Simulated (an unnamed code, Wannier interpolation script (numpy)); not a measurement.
# Berry curvature and Hall response of 1T ReFCl monolayer

Wanted: a Wannier model of 1T ReFCl monolayer with spin–orbit coupling, checked against the run, and its Hall response.

Program: the unnamed code. Level of theory: PBE, plane waves, spinors with spin–orbit coupling; Wannier interpolation. Results are calculated unless marked as measured.

Report form: the programs' logs are mostly left out.

## Step 1: Starting point

The cell holds 3 atoms: 1 Re, 1 F and 1 Cl. Its edges and angles: a = 3.162 Å, b = 3.162 Å, c = 15.580 Å, α = 90.0°, β = 90.0°, γ = 120.0°. own sheet built from covalent radii, 13 A of vacuum; start for a relaxation. Vacuum lies along c.

Coordinates:

```cif
data_structure
_symmetry_space_group_name_H-M 'P 1'
_symmetry_Int_Tables_number 1
_cell_length_a 3.1625
_cell_length_b 3.1625
_cell_length_c 15.5800
_cell_angle_alpha 90.000
_cell_angle_beta 90.000
_cell_angle_gamma 120.000
_cell_volume 134.94
loop_
_atom_site_label
_atom_site_type_symbol
_atom_site_fract_x
_atom_site_fract_y
_atom_site_fract_z
_atom_site_occupancy
Re1 Re 0.00000 0.00000 0.51650 1
F2 F 0.33333 0.66667 0.57467 1
Cl3 Cl 0.66667 0.33333 0.40883 1
```

 

## Step 2: Coarse relaxation

The built sheet is only a guess, so atoms and in-plane cell are relaxed first, cheaply: no spin–orbit coupling and a coarse mesh. The height of the cell is held.

Contents of input.yaml:

```yaml
crystal:
  lattice:
    - [3.16246, 0.0, 0.0]
    - [-1.58123, 2.738771, 0.0]
    - [0.0, 0.0, 15.58]
  atoms:
    - { symbol: Re, position: [0.0, 0.0, 0.51649815], spin: 2.0 }
    - { symbol: F, position: [0.33333333, 0.66666667, 0.57466807] }
    - { symbol: Cl, position: [0.66666667, 0.33333333, 0.40883379] }
magnetization:
  spin_polarized: true
kpoints:
  mp_grid: { grid: [6, 6, 1] }
scf:
  occupations: { method: fermi_dirac, width: 0.05 }
  max_iter: 100
hamiltonian:
  xc: pbe
relax:
  adjacent_minimum: "off"
  f_tol: 0.05
  max_steps: 40
  cell: { fix: [c, alpha, beta] }
```

On the command line:

```bash
$ dft run input.yaml --threads 4 --pin off --max-ram 10240MiB --backend cpu --events-out ev --progress --plain --runs-dir out
```

It took 14 s on 4 threads of Arm Neoverse V2, shared host; peak memory 0.57 GiB; 46 s of CPU time.

The steps of the relaxation:

```
step  energy less that of the first step (eV)  largest force component (eV/Å)  pressure (GPa)  volume (Å³)
   1                                   0.0000                          4.3496            4.53       134.94
   2                                  -0.8423                          1.6200           -0.05       132.86
   3                                  -1.0917                          0.3465            0.70       120.01
   4                                  -1.1008                          0.1750            0.13       119.67
   5                                  -1.1072                          0.0697           -0.20       118.10
   6                                  -1.1082                          0.0387           -0.09       117.44
   7                                  -1.1084                          0.0036            0.03       117.40
  8*                                  -1.1031                          0.0036           -0.06       117.40
   9                                  -1.1035                          0.0036            0.00       116.96
 10*                                  -1.1031                          0.0036            0.00       116.96
```

Relaxation steps marked * repeat the geometry before them on a plane-wave basis chosen anew for their cell, so energy and pressure can jump there.

The run keeps the 6 symmetry operations that it works with, so distortions that break them were not tested.

```
cell as run  before  after  change
      a (Å)   3.162  2.944  -6.9 %
      b (Å)   3.162  2.944  -6.9 %
```

The atoms that moved most (Å, along periodic axes as changes of fractional coordinates times the final cell, across vacuum about the mean position):

```
atom     dx     dy      dz  length
  F2  0.000  0.000   0.442   0.442
 Cl3  0.000  0.000  -0.277   0.277
 Re1  0.000  0.000  -0.165   0.165
```

Final coordinates:

```xyz
3
Lattice="2.9443 0.0000 0.0000 -1.4721 2.5498 0.0000 0.0000 0.0000 15.5800" Properties=species:S:1:pos:R:3
Re    0.0000    0.0000    7.8816
F     0.0000    1.6999    9.3958
Cl    1.4721    0.8499    6.0927
```

## Step 3: Relaxation

A finer mesh and a tighter force limit carry the relaxation on; a new start also renews the basis for the changed cell.

input.yaml, the sections that differ from step 2:

```yaml
crystal:
  lattice:
    - [2.9442715156, 0.0, 0.0]
    - [-1.4721357578, 2.5498139281, 0.0]
    - [0.0, 0.0, 15.58]
  atoms:
    - { symbol: Re, position: [0.0, 0.0, 0.5058785473], spin: 2.0 }
    - { symbol: F, position: [0.3333333333, 0.6666666667, 0.6030650682] }
    - { symbol: Cl, position: [0.6666666667, 0.3333333333, 0.3910563946] }
kpoints:
  mp_grid: { grid: [9, 9, 1] }
relax:
  adjacent_minimum: "off"
  f_tol: 0.01
  max_steps: 60
  cell: { fix: [c, alpha, beta] }
# magnetization, scf, hamiltonian: as in step 2
```

Wall time 5.1 s (4 threads); peak memory 0.57 GiB; 18 s of CPU time.

Step by step:

```
step  energy less that of the first step (eV)  largest force component (eV/Å)  pressure (GPa)  volume (Å³)
   1                                   0.0000                          0.0331           -0.02       116.96
   2                                  -0.0005                          0.0086            0.03       116.59
  3*                                  -0.0003                          0.0085            0.03       116.59
```

Relaxation steps marked * repeat the geometry before them on a plane-wave basis chosen anew for their cell, so energy and pressure can jump there.

The run keeps the 6 symmetry operations that it works with, so distortions that break them were not tested.

```
cell as run  before  after  change
      a (Å)   2.944  2.940  -0.2 %
      b (Å)   2.944  2.940  -0.2 %
```

Final coordinates:

```xyz
3
Lattice="2.9396 0.0000 0.0000 -1.4698 2.5457 0.0000 0.0000 0.0000 15.5800" Properties=species:S:1:pos:R:3
Re    0.0000    0.0000    7.8806
F     0.0000    1.6972    9.4007
Cl    1.4698    0.8486    6.0887
```

The relaxations use PAW potentials, the runs below norm-conserving ones.

## Step 4: Self-consistent run

Anomalous and spin Hall currents need spin–orbit coupling here, so the states are spinors from the start. The run fixes the density and the energy scale for the windows of the Wannier step. With the coupling on, the direction of the moments lowers the symmetry and decides which components may be finite. A path through the zone is solved too, as a test for the model.

Starting order: parallel moments, majority spin along (0.00, 0.00, 1.00).

Contents of input.yaml:

```yaml
crystal:
  lattice:
    - [2.9395603362, 0.0, 0.0]
    - [-1.4697801681, 2.5457339271, 0.0]
    - [0.0, 0.0, 15.58]
  atoms:
    - { symbol: Re, position: [0.0, 0.0, 0.5058151333], spin: 2.0, spin_axis: [0.0, 0.0, 1.0] }
    - { symbol: F, position: [0.3333333333, 0.6666666667, 0.6033826759] }
    - { symbol: Cl, position: [0.6666666667, 0.3333333333, 0.3908022009] }
kpoints:
  mp_grid: { grid: [8, 8, 1] }
  band_path:
    path:
      - [0.0, 0.0, 0.0]
      - [0.5, 0.0, 0.0]
      - [0.3333333333, 0.3333333333, 0.0]
      - [0.0, 0.0, 0.0]
    npoints: 15
scf:
  occupations: { method: fermi_dirac, width: 0.05 }
  n_extra_bands: 9
  max_iter: 120
hamiltonian:
  xc: pbe
  pseudopotentials: { kind: nc_fr }
magnetization:
  noncollinear: true
  spin_orbit: true
basis:
  ecutwfc: 910.0
output:
  write_bands: true
  eigenvalues: true
checkpoint:
  write: ck
```

Wall time 55 s (4 threads); peak memory 1.5 GiB; 3.6 min of CPU time.

Numbers from this step:

| Quantity | Value |
| --- | --- |
| Fermi energy | 2.357 eV |
| magnetization | 0.3341 μB |

Spin moment about the atom, smooth weight 0.5 Å wide by atom:

```
atom  x (μB)  y (μB)  z (μB)   size
 Re1   0.000   0.000   0.212  0.212
  F2   0.000   0.000   0.045  0.045
 Cl3   0.000   0.000   0.031  0.031
```

The largest moment ends at 0.21 μB, far under the largest typed one.

The cutoff lies under the one recommended for these potentials, to save time; total energies need not be converged at it.

## Step 5: Topological invariants

The run restarts from the converged density, follows the filled states over planes of the zone, and reads parities where the symmetry of the state allows it.

input.yaml, the sections that differ from step 4:

```yaml
kpoints:
  mp_grid: { grid: [8, 8, 1] }
checkpoint:
  read: ck
output:
  topological_invariants: true
# crystal, scf, hamiltonian, magnetization, basis: as in step 4
```

Run time: 57 s. Hardware: 4 threads; peak memory 5.7 GiB.

Planes of the zone:

```
normal   place                         result
    b3  centre  bands touch or are unresolved
```

The lowest 29 bands and the next ones touch, or come too close for this mesh to tell, so no index of the whole zone is read.

## Step 6: Overlaps and projections

Hall sums need up to millions of k-points, far too many to solve directly. Wannier functions carry the Hamiltonian from a coarse mesh to any point. States in the frozen window are kept exactly on the mesh, and the wide outer window gives the s and p orbitals states to project on.

Trial orbitals: Re 6s, Re 5d, F 2s, F 2p, Cl 3s and Cl 3p (28 spinor functions). The windows are counted from the Fermi energy of the run before: outer to 10.0 eV above it, frozen to 0.6 eV.

input.yaml, the sections that differ from step 5:

```yaml
checkpoint:
  read: ck
  post_process_only: true
output:
  wannier:
    kmesh: [5, 5, 1]
    projections:
      - { species: Re, l: s, shell: 6 }
      - { species: Re, l: d, shell: 5 }
      - { species: F, l: s, shell: 2 }
      - { species: F, l: p, shell: 2 }
      - { species: Cl, l: s, shell: 3 }
      - { species: Cl, l: p, shell: 3 }
    seedname: w
    disentanglement:
      window: [-23.26, 12.36]
      frozen_window: [-23.26, 3.0]
      conv_tol: 1.0e-07
      mix: 0.5
    minimise: true
    conv_tol: 1.0e-05
    max_iter: 1500
    write_tb: true
    ahc: { kmesh: [20, 20, 1], sigma_tolerance_s_per_cm: 50.0 }
# crystal, kpoints, scf, hamiltonian, magnetization, basis: as in step 5
```

The job ended after 43 s (4 threads; peak memory 1.2 GiB; 2.8 min of CPU time).

This step gave:

* gauge-invariant spread: 23.21 Å²
* total spread: 28.90 Å²
* line searches of the spread: 91
* subspace iterations: 116
* mean miss of frozen states between mesh points: 0.003247 eV

w.ahc.toml

```text
mesh = [20, 20, 1]
sigma_tolerance_s_per_cm = 50.0
# the errors of sigma are of its sum over the zone: they say nothing of the Wannier model that is summed
dis_n_iter = 116
dis_converged = true
minimise_n_iter = 91
minimise_converged = true
minimise_end = "settled"
b_vectors_match_mmn = true
fermi_source = "both-meshes"

[[fermi]]
fermi_ev = 2.3525
sigma_source = "wannier-interpolation"
sigma_s_per_cm = [-0.4445, -1.2450, 254.1877]

[fermi.scan]
fermi_ev = 2.3525
bz_sum = "stratified"
sigma_s_per_cm = [-0.4445, -1.2450, 254.1877]
sigma_error_s_per_cm = [0.3093, 0.3031, 6.2715]
stratified_sigma_s_per_cm = [-0.4445, -1.2450, 254.1877]
stratified_standard_error_s_per_cm = [0.3093, 0.3031, 6.2715]
near_crossing_error_s_per_cm = 7.8537
filled_states_min_max = [19, 23]
cells_refined = 0

[fermi.scan.terms_ang2]
omega_bar = [-0.0024, 0.0038, 0.0306]
d_a = [0.0045, 0.0020, 0.0031]
d_d = [0.0000, 0.0000, -1.2512]
```

The run warns that some states missed the solver's threshold; the test on the path below shows whether that reached the model.

(Part 1 of 2 ends here.)

[Logs and program files are shortened in this print: banners, set-up blocks, solver, clock and traceback lines can be left out without a mark of their own.]

[Logs are printed without paths, hosts, clocks, repeated set-up lines and the standing remarks that a program may print on its own settings, such as how far it seeks lower states.]

[Hosts, paths, dates, database ids (printed as entryN), source tags and the programs' standing remarks are cut or masked in the printed files.]

[Where a cell is said to come from a database of computed structures, the database is the Materials Project.]

[Lattice constants of own cells that a recipe calls measured were typed without a cited source.]
